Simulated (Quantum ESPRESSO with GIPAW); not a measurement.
## LiYB4H16: from the crystal structure to its NMR spectrum

Wanted: NMR shieldings for each site of LiYB4H16.

Method: DFT, PBEsol, plane-wave PAW (pslibrary 1.0.0 recipes), scalar-relativistic, GIPAW; a patched development version of the program, in Quantum ESPRESSO with GIPAW 8.0dev (patched build).

## (1) The starting structure

Symmetry: P-42m, No. 111, tetragonal system. Conventional cell: a = 6.279 Å, b = 6.279 Å, c = 6.333 Å, α = 90.00°, β = 90.00°, γ = 90.00°. Y has 12 H at 2.32 Å and 4 B at 2.47 Å nearest. Nearest to B lie 4 H at 1.21 to 1.25 Å and 1 Y at 2.47 Å and 1 Li at 2.54 Å. Nearest to Li lie 8 H at 2.12 to 2.13 Å and 4 B at 2.54 Å. Nearest to H lie 1 B at 1.24 Å and 3 H at 1.99 to 2.02 Å and 1 Y at 2.32 Å. H has 1 B at 1.21 Å nearest. Nearest to H lie 1 B at 1.25 Å and 3 H at 1.99 to 2.05 Å and 1 Li at 2.13 Å and 1 Y at 2.32 Å. Farther neighbours are not listed.

The cell is a computed entry of the Materials Project; it need not be the form that is stable at ambient conditions.

This structure had its atoms relaxed beforehand (DFT, PBEsol, plane-wave PAW (pslibrary 1.0.0 recipes), Quantum ESPRESSO with GIPAW), starting from the database entry, since shieldings follow bond lengths closely.

## (2) Ground state

The shielding is a linear response of the occupied states, which this run provides. It is converged far beyond what an energy needs, since the response uses the wavefunctions themselves. No empty states are asked for: the response is solved without them. The mesh has a spacing of 0.34 Å⁻¹ at most. The PAW files were made with ld1.x from the pslibrary 1.0.0 recipes, with GIPAW reconstruction switched on.

The input, scf.in:

```
&control
  calculation = 'scf'
  prefix = 'x'
  outdir = './tmp/'
  pseudo_dir = './'
/
&system
  ibrav = 0
  nat = 22
  ntyp = 4
  ecutwfc = 55
  ecutrho = 330
  nbnd = 21
/
&electrons
  conv_thr = 1.0d-10
  mixing_beta = 0.7
  electron_maxstep = 100
/
ATOMIC_SPECIES
  Y 88.906 Y.pbesol-spn-kjpaw_psl.1.0.0-gipaw.UPF
  B 10.810 B.pbesol-n-kjpaw_psl.1.0.0-gipaw.UPF
  Li 6.940 Li.pbesol-sl-kjpaw_psl.1.0.0-gipaw.UPF
  H 1.008 H.pbesol-kjpaw_psl.1.0.0-gipaw.UPF
CELL_PARAMETERS angstrom
  6.27920400 0.00000000 0.00000000
  0.00000000 6.27920400 0.00000000
  0.00000000 0.00000000 6.33324700
ATOMIC_POSITIONS crystal
  Y 0.50000000 0.50000000 0.50000000
  B 0.25456037 0.74543963 0.68240782
  B 0.74543963 0.25456037 0.68240782
  B 0.25456037 0.25456037 0.31759218
  B 0.74543963 0.74543963 0.31759218
  Li 0.00000000 0.00000000 0.50000000
  H 0.55686852 0.78442267 0.27405315
  H 0.44313148 0.21557733 0.27405315
  H 0.44313148 0.78442267 0.72594685
  H 0.55686852 0.21557733 0.72594685
  H 0.21557733 0.55686852 0.72594685
  H 0.78442267 0.44313148 0.72594685
  H 0.21557733 0.44313148 0.27405315
  H 0.78442267 0.55686852 0.27405315
  H 0.13503325 0.86496675 0.77538894
  H 0.86496675 0.13503325 0.77538894
  H 0.13503325 0.13503325 0.22461106
  H 0.86496675 0.86496675 0.22461106
  H 0.23919886 0.76080114 0.48658011
  H 0.76080114 0.23919886 0.48658011
  H 0.23919886 0.23919886 0.51341989
  H 0.76080114 0.76080114 0.51341989
K_POINTS automatic
  3 3 3 0 0 0
```

Started as:

```sh
> mpirun -np 4 pw.x -nk 4 -in scf.in > scf.out
```

Output:

```text
using ibrav=0 with symmetry is DISCOURAGED, use correct ibrav instead

     bravais-lattice index     =            0
     lattice parameter (alat)  =      11.8660  a.u.
     unit-cell volume          =    1685.1254 (a.u.)^3
     number of atoms/cell      =           22
     number of atomic types    =            4
     number of electrons       =        42.00
     number of Kohn-Sham states=           21
     kinetic-energy cutoff     =      55.0000  Ry
     charge density cutoff     =     330.0000  Ry
     scf convergence threshold =      1.0E-10
     mixing beta               =       0.7000
     number of iterations used =            8  plain     mixing
     Exchange-correlation= SLA-PW-PSX-PSC
                           (   1   4  10   8   0   0   0)
[...]
Y                11.00    88.90600     Y ( 1.00)
     B                 3.00    10.81000     B ( 1.00)
     Li                3.00     6.94000     Li( 1.00)
     H                 1.00     1.00800     H ( 1.00)

      8 Sym. Ops. (no inversion) found
[...]
number of k points=     6
[...]
Dense  grid:   170773 G-vectors     FFT dimensions: (  72,  72,  72)

     Smooth grid:    92797 G-vectors     FFT dimensions: (  60,  60,  60)

     Check: negative core charge=   -0.000001

     Initial potential from superposition of free atoms

     starting charge      41.9901, renormalised to      42.0000
     Starting wfcs are   50 randomized atomic wfcs

     Self-consistent Calculation

     iteration #  1     ecut=    55.00 Ry     beta= 0.70
     Davidson diagonalization with overlap
     ethr =  1.00E-02,  avg # of iterations =  2.0

     total energy              =    -356.59137181 Ry
     estimated scf accuracy    <       2.26434874 Ry

     iteration #  2     ecut=    55.00 Ry     beta= 0.70
     Davidson diagonalization with overlap
     ethr =  5.39E-03,  avg # of iterations =  2.0

     total energy              =    -357.11126853 Ry
     estimated scf accuracy    <       0.40540140 Ry

     iteration #  3     ecut=    55.00 Ry     beta= 0.70
     Davidson diagonalization with overlap
     ethr =  9.65E-04,  avg # of iterations =  2.3

     total energy              =    -357.18709143 Ry
     estimated scf accuracy    <       0.00612775 Ry

[...]
total energy              =    -357.19500036 Ry
[...]
iteration # 11     ecut=    55.00 Ry     beta= 0.70
     Davidson diagonalization with overlap
     ethr =  8.63E-12,  avg # of iterations =  3.0

     total energy              =    -357.19500036 Ry
     estimated scf accuracy    <          2.3E-09 Ry

     iteration # 12     ecut=    55.00 Ry     beta= 0.70
     Davidson diagonalization with overlap
     ethr =  5.36E-12,  avg # of iterations =  2.0

     End of self-consistent calculation
     [one-electron energies left out]

!    total energy              =    -357.19500036 Ry
     total all-electron energy =     -6998.389468 Ry
     estimated scf accuracy    <          2.9E-11 Ry

     The total energy is the sum of the following terms:
     one-electron contribution =    -104.65630991 Ry
     hartree contribution      =      58.18310471 Ry
     xc contribution           =     -43.89836262 Ry
     ewald contribution        =     -49.88528497 Ry
     one-center paw contrib.   =    -216.93814755 Ry

     convergence has been achieved in  12 iterations
[...]
JOB DONE.
```

The job ended after 15 s (4 MPI ranks of AMD EPYC 9R45, shared host; peak memory 1.3 GiB).

It converged in 12 cycles to an estimated accuracy of 3e-11 Ry, on 6 irreducible k-points.

## (3) Magnetic response

A uniform field breaks periodicity, so gipaw.x applies it as a wave of small q and takes the limit. It solves for the first-order states, builds the induced current and gets the field at each nucleus by Biot–Savart; the PAW spheres add what the smooth waves miss near the nuclei. pawproj makes the reconstruction use the PAW data sets' own projectors.

The input, nmr.in:

```
&inputgipaw
  job = 'nmr'
  prefix = 'x'
  tmp_dir = './tmp/'
  restart_mode = 'from_scratch'
  verbosity = 'low'
  q_gipaw = 0.01
  spline_ps = .true.
  conv_threshold = 1.0d-11
  use_nmr_macroscopic_shape = .false.
  pawproj(1) = .true.
  pawproj(2) = .true.
  pawproj(3) = .true.
  pawproj(4) = .true.
/
```

Started as:

```sh
> mpirun -np 4 gipaw.x -in nmr.in > nmr.out
```

Output:

```text
[banner, memory and clock lines left out]
[a note of our patched build left out]

     Parallelizing q-star over 1 images

     IMPORTANT: XC functional enforced from input :
     Exchange-correlation= PBESOL
                           (   1   4  10   8   0   0   0)
     Any further DFT definition will be discarded
     Please, verify this is what you really want

     Check: negative core charge=   -0.000001
[...]
projs nearly linearly dependent: l=0  n1,n2= 1, 2  s=  0.99281050
[...]
projs nearly linearly dependent: l=0  n1,n2= 1, 2  s=  0.99970544
[...]
alpha_pv=     85.0209 eV

     spline_ps is .false., expect some extrapolation errors

     q-space interpolation up to    66.00 Rydberg

     GIPAW job: nmr
     NMR macroscopic correction: no
[...]
Computing the magnetic susceptibility     isolve=0    ethr=  0.1000E-10
     Starting from scratch
     k-point #    1 of     6      pool #  1    cpu time:       1.7
[...]
End of magnetic susceptibility calculation

     f-sum rule (1st term):
           -42.2767          0.0000          0.0000
             0.0000        -42.2767          0.0000
             0.0000          0.0000        -42.2800

     f-sum rule (2nd term):
            -0.0285          0.0000          0.0000
             0.0000         -0.0285          0.0000
             0.0000          0.0000         -0.0252

     f-sum rule (should be   -42.3050):
           -42.3052          0.0000          0.0000
             0.0000        -42.3052          0.0000
             0.0000          0.0000        -42.3051

[... susceptibilities left out ...]
     Contributions to the NMR chemical shifts: -------------------------------

     Macroscopic shape contribution in ppm:                    0.00
             0.0000          0.0000          0.0000
             0.0000          0.0000          0.0000
             0.0000          0.0000          0.0000

     Core contribution in ppm:

     Atom  1  Y   pos: (  0.500000  0.500000  0.504303)  core sigma:        3553.05
     Atom  2  B   pos: (  0.254560  0.745440  0.688281)  core sigma:         164.77
     Atom  3  B   pos: (  0.745440  0.254560  0.688281)  core sigma:         164.77
     Atom  4  B   pos: (  0.254560  0.254560  0.320326)  core sigma:         164.77
     Atom  5  B   pos: (  0.745440  0.745440  0.320326)  core sigma:         164.77
     Atom  6  Li  pos: (  0.000000  0.000000  0.504303)  core sigma:           0.00
     Atom  7  H   pos: (  0.556869  0.784423  0.276412)  core sigma:           0.00
     Atom  8  H   pos: (  0.443131  0.215577  0.276412)  core sigma:           0.00
     Atom  9  H   pos: (  0.443131  0.784423  0.732195)  core sigma:           0.00
     Atom 10  H   pos: (  0.556869  0.215577  0.732195)  core sigma:           0.00
     Atom 11  H   pos: (  0.215577  0.556869  0.732195)  core sigma:           0.00
     Atom 12  H   pos: (  0.784423  0.443131  0.732195)  core sigma:           0.00
     Atom 13  H   pos: (  0.215577  0.443131  0.276412)  core sigma:           0.00
     Atom 14  H   pos: (  0.784423  0.556869  0.276412)  core sigma:           0.00
     Atom 15  H   pos: (  0.135033  0.864967  0.782062)  core sigma:           0.00
     Atom 16  H   pos: (  0.864967  0.135033  0.782062)  core sigma:           0.00
[...]
Atom 21  H   pos: (  0.239199  0.239199  0.517839)  core sigma:           0.00
     Atom 22  H   pos: (  0.760801  0.760801  0.517839)  core sigma:           0.00

     Bare contribution in ppm:

     Atom  1  Y   pos: (  0.500000  0.500000  0.504303)  bare sigma:          54.22
[...]
Atom  2  B   pos: (  0.254560  0.745440  0.688281)  bare sigma:         -19.39
[...]
Atom  3  B   pos: (  0.745440  0.254560  0.688281)  bare sigma:         -19.39
[...]
Atom  4  B   pos: (  0.254560  0.254560  0.320326)  bare sigma:         -19.39
[...]
Atom  5  B   pos: (  0.745440  0.745440  0.320326)  bare sigma:         -19.39
[...]
Atom  6  Li  pos: (  0.000000  0.000000  0.504303)  bare sigma:          15.98
[...]
Atom  7  H   pos: (  0.556869  0.784423  0.276412)  bare sigma:          24.50
[...]
Atom  8  H   pos: (  0.443131  0.215577  0.276412)  bare sigma:          24.50
[...]
Atom  9  H   pos: (  0.443131  0.784423  0.732195)  bare sigma:          24.50
[...]
Atom 10  H   pos: (  0.556869  0.215577  0.732195)  bare sigma:          24.50
[...]
Atom 11  H   pos: (  0.215577  0.556869  0.732195)  bare sigma:          24.50
[...]
Atom 12  H   pos: (  0.784423  0.443131  0.732195)  bare sigma:          24.50
[...]
Atom 13  H   pos: (  0.215577  0.443131  0.276412)  bare sigma:          24.50
[...]
Atom 14  H   pos: (  0.784423  0.556869  0.276412)  bare sigma:          24.50
[...]
Atom 15  H   pos: (  0.135033  0.864967  0.782062)  bare sigma:          23.65
[...]
Atom 16  H   pos: (  0.864967  0.135033  0.782062)  bare sigma:          23.65
[...]
Atom 15  H   pos: (  0.135033  0.864967  0.782062)  para_oo sigma:           0.00
[...]
Atom 16  H   pos: (  0.864967  0.135033  0.782062)  para_oo sigma:           0.00
[...]
Atom 21  H   pos: (  0.239199  0.239199  0.517839)  para_oo sigma:           0.00
[...]
Atom 22  H   pos: (  0.760801  0.760801  0.517839)  para_oo sigma:           0.00
[...]
Paramagnetic US L_R Q_R contribution in ppm:

     Atom  1  Y   pos: (  0.500000  0.500000  0.504303)  para_lq sigma:         970.22
[...]
Atom  2  B   pos: (  0.254560  0.745440  0.688281)  para_lq sigma:          -2.76
[...]
Atom  3  B   pos: (  0.745440  0.254560  0.688281)  para_lq sigma:          -2.76
[...]
Atom  4  B   pos: (  0.254560  0.254560  0.320326)  para_lq sigma:          -2.76
[...]
Atom  5  B   pos: (  0.745440  0.745440  0.320326)  para_lq sigma:          -2.76
[...]
Atom  6  Li  pos: (  0.000000  0.000000  0.504303)  para_lq sigma:          -0.09
[...]
Atom  7  H   pos: (  0.556869  0.784423  0.276412)  para_lq sigma:           0.00
[...]
Atom  8  H   pos: (  0.443131  0.215577  0.276412)  para_lq sigma:           0.00
[...]
Atom  9  H   pos: (  0.443131  0.784423  0.732195)  para_lq sigma:           0.00
[...]
Atom 10  H   pos: (  0.556869  0.215577  0.732195)  para_lq sigma:           0.00
[...]
Atom 11  H   pos: (  0.215577  0.556869  0.732195)  para_lq sigma:           0.00
[...]
Atom 12  H   pos: (  0.784423  0.443131  0.732195)  para_lq sigma:           0.00
[...]
Atom 13  H   pos: (  0.215577  0.443131  0.276412)  para_lq sigma:           0.00
[...]
Atom 14  H   pos: (  0.784423  0.556869  0.276412)  para_lq sigma:           0.00
[...]
Atom 15  H   pos: (  0.135033  0.864967  0.782062)  para_lq sigma:           0.00
[...]
Atom 16  H   pos: (  0.864967  0.135033  0.782062)  para_lq sigma:           0.00
[...]
Atom 21  H   pos: (  0.239199  0.239199  0.517839)  para_lq sigma:           0.00
[...]
Atom 22  H   pos: (  0.760801  0.760801  0.517839)  para_lq sigma:           0.00
[...]
Total NMR chemical shifts in ppm: ---------------------------------------
     (adopting the Simpson convention for anisotropy and asymmetry)-----------

     Atom  1  Y   pos: (  0.500000  0.500000  0.504303)  Total sigma:        2300.52
          2341.9227         -0.0000          0.0000
             0.0000       2341.9227          0.0000
             0.0000          0.0000       2217.7174

     Y       1    anisotropy:   -124.21    eta:    0.0000
[...]
Atom  2  B   pos: (  0.254560  0.745440  0.688281)  Total sigma:         118.51
           119.4384        -12.5077        -11.0317
           -12.5077        119.4384         11.0317
           -13.3793         13.3793        116.6676

     B       2    anisotropy:     37.00    eta:    0.0608
[...]
Atom  3  B   pos: (  0.745440  0.254560  0.688281)  Total sigma:         118.51
[... its tensor is left out ...]
     Atom  4  B   pos: (  0.254560  0.254560  0.320326)  Total sigma:         118.51
[... its tensor is left out ...]
     Atom  5  B   pos: (  0.745440  0.745440  0.320326)  Total sigma:         118.51
[... its tensor is left out ...]
     Atom  6  Li  pos: (  0.000000  0.000000  0.504303)  Total sigma:          85.03
            85.7060         -0.0000         -0.0000
             0.0000         85.7060         -0.0000
            -0.0000         -0.0000         83.6662

     Li      6    anisotropy:     -2.04    eta:    0.0000
[...]
Atom  7  H   pos: (  0.556869  0.784423  0.276412)  Total sigma:          25.53
            25.6734         -0.4754         -0.1801
            -0.9992         25.4690          0.3344
            -0.1822          0.0132         25.4476

     H       7    anisotropy:      1.28    eta:    0.6496
[...]
Atom  8  H   pos: (  0.443131  0.215577  0.276412)  Total sigma:          25.53
[... its tensor is left out ...]
     Atom  9  H   pos: (  0.443131  0.784423  0.732195)  Total sigma:          25.53
[... its tensor is left out ...]
     Atom 10  H   pos: (  0.556869  0.215577  0.732195)  Total sigma:          25.53
[... its tensor is left out ...]
     Atom 11  H   pos: (  0.215577  0.556869  0.732195)  Total sigma:          25.53
[... its tensor is left out ...]
     Atom 12  H   pos: (  0.784423  0.443131  0.732195)  Total sigma:          25.53
[... its tensor is left out ...]
     Atom 13  H   pos: (  0.215577  0.443131  0.276412)  Total sigma:          25.53
[... its tensor is left out ...]
     Atom 14  H   pos: (  0.784423  0.556869  0.276412)  Total sigma:          25.53
[... its tensor is left out ...]
     Atom 15  H   pos: (  0.135033  0.864967  0.782062)  Total sigma:          24.68
            24.6204         -1.7865         -1.0384
            -1.7865         24.6204          1.0384
            -1.6180          1.6180         24.8078

     H      15    anisotropy:      4.45    eta:    0.2468
[...]
Atom 16  H   pos: (  0.864967  0.135033  0.782062)  Total sigma:          24.68
[... its tensor is left out ...]
     Atom 17  H   pos: (  0.135033  0.135033  0.226544)  Total sigma:          24.68
[... its tensor is left out ...]
     Atom 18  H   pos: (  0.864967  0.864967  0.226544)  Total sigma:          24.68
[... its tensor is left out ...]
     Atom 19  H   pos: (  0.239199  0.760801  0.490768)  Total sigma:          26.28
            26.9122          0.4224         -0.0475
             0.4224         26.9122          0.0475
            -0.0577          0.0577         25.0145

     H      19    anisotropy:     -1.90    eta:    0.6628
[...]
Atom 20  H   pos: (  0.760801  0.239199  0.490768)  Total sigma:          26.28
[... its tensor is left out ...]
     Atom 21  H   pos: (  0.239199  0.239199  0.517839)  Total sigma:          26.28
[... its tensor is left out ...]
     Atom 22  H   pos: (  0.760801  0.760801  0.517839)  Total sigma:          26.28
[... its tensor is left out ...]
```

It took 91 s on 4 MPI ranks; peak memory 0.79 GiB.

(Part 1 of 2 ends here.)

[Banner, clock, file and message-heading lines were taken out of the pw.x and gipaw.x logs.]

[Logs are printed without paths, hosts, clocks, repeated set-up lines and the standing remarks that a program may print on its own settings, such as how far it seeks lower states.]

[Hosts, paths, dates, database ids (printed as entryN), source tags and the programs' standing remarks are cut or masked in the printed files.]

[Where no reference line passes its bar on scatter, no shift is given, so a measured shift of this compound may stand uncompared.]
